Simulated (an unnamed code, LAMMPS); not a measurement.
# Site preference of a vacancy of B in glassy 62SiO2-21B2O3-8Na2O-8MgO (mol %) (80 atoms), part 2 of 3

Aim: make a vacancy of B at several sites of glassy 62SiO2-21B2O3-8Na2O-8MgO (mol %) (80 atoms), relax each, and compare their energies.

unnamed code; Kohn-Sham DFT, PBEsol, PAW (set soft_2), plane waves.

The cell: 15 Si, 10 B, 4 Na, 2 Mg and 49 O. The quench rate of 50 K/ps is many orders above laboratory rates. The starting topology of bonds comes from the classical model. Only the Γ point is sampled, in a cell whose shortest periodic width is 10 Å.

So far. Step 2 (Single point at the start): The r.m.s. force at the start is 0.78 eV/Å. Step 3 (Relaxation): The relaxation converged after 16 steps, 3.62 eV below its start, with a largest force component of 0.031 eV/Å.

## 5. Vacancy of B, site B25

The site has 3 bonded neighbours (O3) at 1.38 Å on average, by cutoffs that count no bonds between two metal atoms or like ions. The change is made in the relaxed cell and the atoms are relaxed again, with spin allowed.

The input, input.yaml:

```yaml
crystal:
  lattice:
    - [9.88574, 0.0, 0.0]
    - [0.0, 9.88574, 0.0]
    - [0.0, 0.0, 9.88574]
  atoms:
    [... atom lines 1 to 21 left out ...]
    - { symbol: B, position: [0.04248, 0.77913, 0.06747] }
    - { symbol: B, position: [0.79855, 0.65498, 0.00739] }
    - { symbol: B, position: [0.74698, 0.76897, 0.37138] }
    - { symbol: Na, position: [0.66949, 0.5559, 0.55978] }
    - { symbol: Na, position: [0.45899, 0.24811, 0.63447] }
    - { symbol: Na, position: [0.53968, 0.06208, 0.92131] }
    - { symbol: Na, position: [0.63379, 0.9973, 0.59142] }
    [... atom lines 29 to 79 left out ...]
magnetization:
  spin_polarized: true
kpoints:
  mp_grid: { grid: [1, 1, 1] }
hamiltonian:
  xc: pbesol
scf:
  occupations: { method: fermi_dirac, width: 0.025 }
  lower_state_search: "off"
output:
  forces: true
  eigenvalues: true
relax:
  f_tol: 0.05
  max_steps: 90
```

On the command line:

```
$ dft run input.yaml --threads 4 --pin off --max-ram 8192MiB --backend cpu --events-out ev --progress --plain --runs-dir out
```

Numbers of over 12 decimals in the logs are rounded to 6 here.

What it wrote:

```text
[...]
Crystal: 79 atoms, lattice volume = 966.112 Å³
Basis set: ecut = 420 eV, 18853 PW (Γ), exchange–correlation on 144×144×144 points (8 copies of the dense FFT grid, shifted against one another)
Bands: 299, of which v1, the nominal top of the filled ones, is band 219 counted from 1 (218 counted from 0)
Symmetry: 1 space group operations
[...]
k-points: 1
[...]
Starting moments: Σ|m| = 1.8 μB on 3 of 79 sites
[...]
SCF iter   1: F=—  HF=-48014.182136 eV  |F-HF|=—  |Δ(HF+E_count)|=         —  Δρ=5.73e-2 (↑5.43e-2 ↓5.73e-2)  dr2=1.36e2  dr2_m=6.70e-1  M=1.348 μB ∫|m|=1.503 μB  β_m=0.30  ethr=3.10e-3  ⟨swp⟩=6.0  Hψ=2608  notcnv=0  defer=82
[...]
spin=Collinear: Resta preconditioning applied to the charge; magnetization (m = ρ↑ − ρ↓) channel mixes plain (no charge-response kernel on spin).
SCF iter   2: F=—  HF=-47987.351444 eV  |F-HF|=—  |Δ(HF+E_count)|=    2.68e1  Δρ=3.79e-2 (↑3.40e-2 ↓3.79e-2)  dr2=5.56e1  dr2_m=5.32e-1  M=1.000 μB ∫|m|=1.176 μB  β_m=0.30  ethr=3.10e-3  ⟨swp⟩=3.0  Hψ=1121  notcnv=0  defer=149
[...]
SCF iter  11: F=—  HF=-47972.348131 eV  |F-HF|=—  |Δ(HF+E_count)|=   2.66e-2  Δρ=3.15e-3 (↑3.15e-3 ↓3.09e-3)  dr2=4.94e-1  dr2_m=1.09e-2  M=3.000 μB ∫|m|=3.111 μB  β_m=0.30  ethr=9.47e-5  ⟨swp⟩=3.5  Hψ=1007  notcnv=0  defer=146
[...]
spin-set hold released at iteration 11 (site moments contracting): the magnetisation degrees of freedom join the quasi-Newton model from the next iteration; the mixer history was flushed
SCF iter  12: F=—  HF=-47972.454065 eV  |F-HF|=—  |Δ(HF+E_count)|=   1.06e-1  Δρ=1.20e-2 (↑1.74e-3 ↓1.20e-2)  dr2=1.44e0  dr2_m=3.74e-1  M=3.000 μB ∫|m|=3.135 μB  β_m=0.14  ethr=9.47e-5  ⟨swp⟩=3.0  Hψ=772  notcnv=0  defer=146  recentre
[...]
SCF iter  23: F=-47972.469946 eV  HF=-47972.469955 eV  |F-HF|=9.41e-6  |Δ(HF+E_count)|=   4.94e-7  Δρ=2.88e-5 (↑6.69e-6 ↓2.88e-5)  dr2=1.18e-5  dr2_m=1.68e-6  M=3.000 μB ∫|m|=3.138 μB  ethr=4.29e-9  ⟨swp⟩=2.0  Hψ=1747  notcnv=0
SCF 1 converged in 23 iterations: F = -47972.469946 eV  dr2 = 1.18e-5
[...]
relax step   1: F+E_penalty+E_count = -47972.46994597 eV  Δ(F+E_penalty+E_count) = +0.000e0 eV  max|allowed force component| = 1.227e0 eV/Å  Δτ_max = 0.0000 Å  (23 SCF iters, dr2 threshold 6.25e-5 eV, accepted)
[... from here on, the SCF cycles and remarks between the steps are left out ...]
relax step   2: F+E_penalty+E_count = -47972.72771693 eV  Δ(F+E_penalty+E_count) = -2.578e-1 eV  max|allowed force component| = 7.425e-1 eV/Å  Δτ_max = 0.1268 Å  (9 SCF iters, dr2 threshold 9.41e-5 eV, accepted)
relax step   3: F+E_penalty+E_count = -47972.97218547 eV  Δ(F+E_penalty+E_count) = -2.445e-1 eV  max|allowed force component| = 5.466e-1 eV/Å  Δτ_max = 0.1946 Å  (14 SCF iters, dr2 threshold 3.45e-5 eV, accepted)
relax step   4: F+E_penalty+E_count = -47973.05944232 eV  Δ(F+E_penalty+E_count) = -8.726e-2 eV  max|allowed force component| = 5.291e-1 eV/Å  Δτ_max = 0.1289 Å  (11 SCF iters, dr2 threshold 1.00e-4 eV, accepted)
relax step   5: F+E_penalty+E_count = -47973.16250822 eV  Δ(F+E_penalty+E_count) = -1.031e-1 eV  max|allowed force component| = 4.595e-1 eV/Å  Δτ_max = 0.1899 Å  (11 SCF iters, dr2 threshold 1.00e-4 eV, accepted)
relax step   6: F+E_penalty+E_count = -47973.26001785 eV  Δ(F+E_penalty+E_count) = -9.751e-2 eV  max|allowed force component| = 3.359e-1 eV/Å  Δτ_max = 0.1950 Å  (9 SCF iters, dr2 threshold 1.00e-4 eV, accepted)
relax step   7: F+E_penalty+E_count = -47973.34086362 eV  Δ(F+E_penalty+E_count) = -8.085e-2 eV  max|allowed force component| = 2.440e-1 eV/Å  Δτ_max = 0.1930 Å  (9 SCF iters, dr2 threshold 6.03e-5 eV, accepted)
relax step   8: F+E_penalty+E_count = -47973.37730796 eV  Δ(F+E_penalty+E_count) = -3.644e-2 eV  max|allowed force component| = 3.695e-1 eV/Å  Δτ_max = 0.1953 Å  (9 SCF iters, dr2 threshold 3.14e-5 eV, accepted)
relax step   9: F+E_penalty+E_count = -47973.42852689 eV  Δ(F+E_penalty+E_count) = -5.122e-2 eV  max|allowed force component| = 2.040e-1 eV/Å  Δτ_max = 0.0447 Å  (7 SCF iters, dr2 threshold 7.20e-5 eV, accepted)
relax step  10: F+E_penalty+E_count = -47973.52400490 eV  Δ(F+E_penalty+E_count) = -9.548e-2 eV  max|allowed force component| = 3.127e-1 eV/Å  Δτ_max = 0.1500 Å  (10 SCF iters, dr2 threshold 1.27e-5 eV, accepted)
relax step  11: F+E_penalty+E_count = -47973.59706471 eV  Δ(F+E_penalty+E_count) = -7.306e-2 eV  max|allowed force component| = 5.651e-1 eV/Å  Δτ_max = 0.1945 Å  (10 SCF iters, dr2 threshold 2.98e-5 eV, accepted)
relax step  12: F+E_penalty+E_count = -47973.66567053 eV  Δ(F+E_penalty+E_count) = -6.861e-2 eV  max|allowed force component| = 2.894e-1 eV/Å  Δτ_max = 0.0841 Å  (7 SCF iters, dr2 threshold 1.00e-4 eV, accepted)
relax step  13: F+E_penalty+E_count = -47973.74406510 eV  Δ(F+E_penalty+E_count) = -7.839e-2 eV  max|allowed force component| = 2.573e-1 eV/Å  Δτ_max = 0.1550 Å  (9 SCF iters, dr2 threshold 2.20e-5 eV, accepted)
[...]
relax step  21: F+E_penalty+E_count = -47974.17237214 eV  Δ(F+E_penalty+E_count) = -2.790e-2 eV  max|allowed force component| = 1.694e-1 eV/Å  Δτ_max = 0.0379 Å  (6 SCF iters, dr2 threshold 4.92e-5 eV, accepted)
relax step  22: F+E_penalty+E_count = -47974.07221913 eV  Δ(F+E_penalty+E_count) = +1.002e-1 eV  max|allowed force component| = 6.284e-1 eV/Å  Δτ_max = 0.2000 Å  (10 SCF iters, dr2 threshold 1.25e-5 eV, rejected (line search))
relax step  23: F+E_penalty+E_count = -47974.20007138 eV  Δ(F+E_penalty+E_count) = -2.770e-2 eV  max|allowed force component| = 1.109e-1 eV/Å  Δτ_max = 0.0742 Å  (12 SCF iters, accepted)
relax step  24: F+E_penalty+E_count = -47974.20916089 eV  Δ(F+E_penalty+E_count) = -9.090e-3 eV  max|allowed force component| = 2.647e-1 eV/Å  Δτ_max = 0.1000 Å  (10 SCF iters, dr2 threshold 5.27e-6 eV, accepted)
relax step  25: F+E_penalty+E_count = -47974.22665596 eV  Δ(F+E_penalty+E_count) = -1.750e-2 eV  max|allowed force component| = 8.287e-2 eV/Å  Δτ_max = 0.0353 Å  (6 SCF iters, dr2 threshold 3.00e-5 eV, accepted)
relax step  26: F+E_penalty+E_count = -47974.19100941 eV  Δ(F+E_penalty+E_count) = +3.565e-2 eV  max|allowed force component| = 4.215e-1 eV/Å  Δτ_max = 0.1819 Å  (13 SCF iters, rejected (line search))
relax step  27: F+E_penalty+E_count = -47974.24635427 eV  Δ(F+E_penalty+E_count) = -1.970e-2 eV  max|allowed force component| = 7.038e-2 eV/Å  Δτ_max = 0.0887 Å  (11 SCF iters, accepted)
relax step  28: F+E_penalty+E_count = -47974.25276813 eV  Δ(F+E_penalty+E_count) = -6.414e-3 eV  max|allowed force component| = 1.224e-1 eV/Å  Δτ_max = 0.0980 Å  (12 SCF iters, accepted)
relax step  29: F+E_penalty+E_count = -47974.25863806 eV  Δ(F+E_penalty+E_count) = -5.870e-3 eV  max|allowed force component| = 1.362e-1 eV/Å  Δτ_max = 0.0349 Å  (7 SCF iters, dr2 threshold 1.08e-5 eV, accepted)
relax step  30: F+E_penalty+E_count = -47974.19074064 eV  Δ(F+E_penalty+E_count) = +6.790e-2 eV  max|allowed force component| = 4.420e-1 eV/Å  Δτ_max = 0.2000 Å  (10 SCF iters, dr2 threshold 1.86e-5 eV, rejected (line search))
relax step  31: F+E_penalty+E_count = -47974.27895017 eV  Δ(F+E_penalty+E_count) = -2.031e-2 eV  max|allowed force component| = 5.539e-2 eV/Å  Δτ_max = 0.0956 Å  (13 SCF iters, accepted)
relax step  32: F+E_penalty+E_count = -47974.28234434 eV  Δ(F+E_penalty+E_count) = -3.394e-3 eV  max|allowed force component| = 1.069e-1 eV/Å  Δτ_max = 0.0568 Å  (11 SCF iters, accepted)
relax step  33: F+E_penalty+E_count = -47974.28668372 eV  Δ(F+E_penalty+E_count) = -4.339e-3 eV  max|allowed force component| = 1.432e-1 eV/Å  Δτ_max = 0.1500 Å  (14 SCF iters, accepted)
relax step  34: F+E_penalty+E_count = -47974.29340554 eV  Δ(F+E_penalty+E_count) = -6.722e-3 eV  max|allowed force component| = 4.973e-2 eV/Å  Δτ_max = 0.0354 Å  (8 SCF iters, dr2 threshold 2.05e-5 eV, accepted)
relax step  35: F+E_penalty+E_count = -47974.29340626 eV  Δ(F+E_penalty+E_count) = -7.218e-7 eV  max|allowed force component| = 5.008e-2 eV/Å  Δτ_max = 0.0000 Å  (4 SCF iters, accepted)
relax step  36: F+E_penalty+E_count = -47974.29267556 eV  Δ(F+E_penalty+E_count) = +7.307e-4 eV  max|allowed force component| = 1.244e-1 eV/Å  Δτ_max = 0.1145 Å  (14 SCF iters, rejected (line search))
relax step  37: F+E_penalty+E_count = -47974.29779063 eV  Δ(F+E_penalty+E_count) = -4.384e-3 eV  max|allowed force component| = 5.137e-2 eV/Å  Δτ_max = 0.0559 Å  (11 SCF iters, accepted)
relax step  38: F+E_penalty+E_count = -47974.29899163 eV  Δ(F+E_penalty+E_count) = -1.201e-3 eV  max|allowed force component| = 5.275e-2 eV/Å  Δτ_max = 0.0750 Å  (10 SCF iters, dr2 threshold 2.64e-6 eV, accepted)
relax step  39: F+E_penalty+E_count = -47974.30007970 eV  Δ(F+E_penalty+E_count) = -1.088e-3 eV  max|allowed force component| = 2.113e-2 eV/Å  Δτ_max = 0.0220 Å  (7 SCF iters, dr2 threshold 2.78e-6 eV, accepted)
relax step  40: F+E_penalty+E_count = -47974.30008008 eV  Δ(F+E_penalty+E_count) = -3.794e-7 eV  max|allowed force component| = 2.142e-2 eV/Å  Δτ_max = 0.0000 Å  (5 SCF iters, accepted)
SCF converged after 5 iterations
Magnetization: 2.9970 μB (219.9985 up, 217.0015 down)
Absolute magnetization: 3.2388 μB (∫|ρ↑−ρ↓|, with the PAW one-centre terms)
[...]
Per-site moments (μB) at R_I (Å): [(6.348129993419612e-5, 0.667219), (-2.1099101853694643e-5, 0.653841), (-2.426144848101349e-6, 0.668628), (-3.692673839140712e-6, 0.655979), (0.000145695, 0.667481), [...]
Free energy (F): -47974.300080 eV
[...]
Internal energy: -47974.298946 eV  (E = F + TS)
E sigma→0 (E₀):  -47974.299513 eV
Entropy (-TS):   -0.001134 eV (-0.014 meV/atom)
Fermi energy:    3.147262 eV
[...]
--- Forces (eV/Å), atoms counted from 1 ---
  atom   1  Si    -0.00349925    -0.00404022     0.00321063
  atom   2  Si    -0.00294644     0.00613580    -0.00326784
  atom   3  Si     0.00705375    -0.01247074     0.00265262
  atom   4  Si     0.00220285    -0.00150520     0.01063244
  atom   5  Si     0.00396287    -0.00218901     0.00565441
  atom   6  Si    -0.01012168     0.00388122     0.01094154
  atom   7  Si     0.00515285     0.00505908    -0.01053018
  atom   8  Si    -0.00279436     0.00485908    -0.00285689
  atom   9  Si     0.02141552    -0.01711712    -0.00305310
  atom  10  Si     0.00561274     0.00483922    -0.00748652
  atom  11  Si     0.02035080    -0.00750199    -0.01610397
  atom  12  Si    -0.00394318     0.00221129     0.00012079
  atom  13  Si    -0.00852391     0.00052575    -0.00819120
  atom  14  Si    -0.01533530     0.00569709     0.00639056
[...]
atom  78  O      0.00108376    -0.00337761     0.00015786
  atom  79  O     -0.00359260    -0.00075008     0.01429980
  max |Σ_I F_I| component: 6.12e-5 eV/Å
--- Band table (eV) ---
[...]
--- Relaxed structure (40 steps of the walk, 36 accepted, 0 SCFs on fresh bases) ---
  F+E_penalty+E_count = -47974.30008008 eV   max|allowed force component| = 2.142e-2 eV/Å
  atoms:
    - { symbol: Si, position: [0.971692, 0.909326, 0.298080] }
    - { symbol: Si, position: [0.404071, 0.722206, 0.514443] }
    - { symbol: Si, position: [0.459608, 0.988858, 0.329587] }
    - { symbol: Si, position: [0.627604, 0.259954, 0.362966] }
[...]
- { symbol: O, position: [0.120104, 0.283304, 0.738405] }
```

Elapsed: 14 min, on 4 threads of Arm Neoverse V1, shared host; peak memory 1.9 GiB; 55 min of CPU time.

The relaxation converged after 40 steps, 1.83 eV below its start, with a largest force component of 0.021 eV/Å.

The surroundings of the place of the removed atom, after relaxation: 12 atoms, nearest first, with positions taken from that point. Atoms keep their numbers of the cell before the removal, where the removed atom was number 25.

| atom | x | y | z | distance (Å) | bonds | moment (μB) |
| --- | --- | --- | --- | --- | --- | --- |
| O71 | 0.30 | 0.73 | 1.42 | 1.62 | 2 | 0.24 |
| O59 | 0.05 | -0.71 | -1.59 | 1.74 | 3 | 0.31 |
| O56 | -0.16 | -1.61 | 0.87 | 1.84 | 2 | 0.81 |
| B18 | 0.03 | 0.71 | -2.28 | 2.39 | 4 | 0.00 |
| O67 | -0.90 | 1.60 | -1.59 | 2.42 | 3 | 0.00 |
| Mg31 | -0.79 | -0.50 | 2.34 | 2.52 | 4 | 0.00 |
| Mg30 | -1.19 | -2.19 | -0.74 | 2.60 | 6 | 0.00 |
| Si9 | 1.65 | 1.57 | 1.27 | 2.61 | 4 | 0.00 |
| O38 | 2.36 | -1.08 | -0.78 | 2.71 | 2 | 0.04 |
| O80 | 1.49 | 2.58 | 0.00 | 2.98 | 2 | 0.00 |
| O44 | 1.40 | 1.16 | -2.40 | 3.01 | 2 | 0.00 |
| Si11 | 1.45 | -1.92 | -1.91 | 3.07 | 5 | 0.00 |

The column of bonds counts only the pairs O-Si within 2.16 Å, O-B within 1.83 Å, O-Na within 2.73 Å, O-Mg within 2.42 Å; other neighbours, such as metal atoms beside each other in a compound, aren't counted, and periodic images can show an atom twice.

The largest move is 1.25 Å, by Mg31.

## 6. Vacancy of B, site B19

The site has 4 bonded neighbours (O4) at 1.50 Å on average. 

Input and log are left out; they have the form of those shown for this kind of step.

Run time: 8.3 min. Hardware: 4 threads of Arm Neoverse V1, shared host; peak memory 1.9 GiB.

The relaxation converged after 24 steps, 2.02 eV below its start, with a largest force component of 0.046 eV/Å.

The surroundings of the place of the removed atom, after relaxation: 10 atoms, nearest first, with positions taken from that point. Atoms keep their numbers of the cell before the removal, where the removed atom was number 19.

| atom | x | y | z | distance (Å) | bonds | moment (μB) |
| --- | --- | --- | --- | --- | --- | --- |
| O67 | 0.79 | -1.00 | -0.51 | 1.37 | 1 | 0.87 |
| O35 | -1.49 | -0.53 | -0.69 | 1.73 | 3 | 0.21 |
| Na26 | -0.94 | 1.45 | 0.07 | 1.73 | 5 | 0.00 |
| O45 | 0.94 | 1.46 | -0.94 | 1.98 | 2 | 0.19 |
| O36 | -0.29 | 0.85 | 2.09 | 2.27 | 2 | 0.37 |
| B18 | 1.56 | -2.21 | -0.94 | 2.87 | 4 | -0.01 |
| Si4 | -1.81 | -0.97 | -2.19 | 3.00 | 4 | 0.00 |
| Si15 | 2.34 | 2.07 | -0.61 | 3.18 | 4 | 0.00 |
| O59 | 1.21 | -3.11 | 0.21 | 3.34 | 2 | 0.08 |
| O71 | 1.96 | -1.85 | 2.15 | 3.45 | 2 | 0.00 |

The column of bonds counts only the pairs O-Si within 2.08 Å, O-B within 1.83 Å, O-Na within 2.77 Å, O-Mg within 2.42 Å; other neighbours, such as metal atoms beside each other in a compound, aren't counted, and periodic images can show an atom twice.

The largest move is 0.89 Å, by O36.

## 7. Vacancy of B, site B17

The site has 3 bonded neighbours (O3) at 1.37 Å on average. 

Input and log are left out; they have the form of those shown for this kind of step.

The job ended after 10 min (4 threads of Arm Neoverse V1, shared host; peak memory 1.9 GiB; 39 min of CPU time).

The relaxation converged after 24 steps, 3.07 eV below its start, with a largest force component of 0.043 eV/Å.

## 8. Vacancy of B, site B21

The site has 3 bonded neighbours (O3) at 1.37 Å on average. 

Input and log are left out; they have the form of those shown for this kind of step.

Elapsed: 9.7 min, on 4 threads of Arm Neoverse V1, shared host; peak memory 1.9 GiB.

The relaxation converged after 27 steps, 1.58 eV below its start, with a largest force component of 0.043 eV/Å.

The surroundings of the place of the removed atom, after relaxation: 10 atoms, nearest first, with positions taken from that point. Atoms keep their numbers of the cell before the removal, where the removed atom was number 21.

| atom | x | y | z | distance (Å) | bonds | moment (μB) |
| --- | --- | --- | --- | --- | --- | --- |
| O80 | -0.11 | -1.15 | 0.16 | 1.17 | 2 | 0.66 |
| O75 | -1.28 | 0.60 | 0.01 | 1.42 | 1 | 0.43 |
| O47 | 1.71 | -0.65 | 1.42 | 2.32 | 3 | 0.26 |
| Si9 | -0.78 | -1.90 | 1.46 | 2.52 | 4 | 0.00 |
| Na27 | 1.99 | -1.53 | -0.61 | 2.58 | 5 | 0.00 |
| B17 | 1.91 | 0.65 | 1.74 | 2.66 | 3 | 0.00 |
| Si15 | -2.10 | 1.12 | -1.28 | 2.70 | 4 | 0.00 |
| O32 | 0.74 | -0.87 | -2.50 | 2.75 | 3 | 0.00 |
| O78 | 0.93 | 1.55 | 2.10 | 2.77 | 2 | 0.00 |
| O39 | -0.83 | -0.96 | 2.77 | 3.05 | 2 | 0.00 |

The column of bonds counts only the pairs O-Si within 2.08 Å, O-B within 1.83 Å, O-Na within 2.88 Å, O-Mg within 2.42 Å; other neighbours, such as metal atoms beside each other in a compound, aren't counted, and periodic images can show an atom twice.

The largest move is 1.94 Å, by O47.

[end of part 2 of 3]

[Logs are printed without paths, hosts, clocks, repeated set-up lines and the standing remarks that a program may print on its own settings, such as how far it seeks lower states.]

[Hosts, paths, dates, database ids (printed as entryN), source tags and the programs' standing remarks are cut or masked in the printed files.]
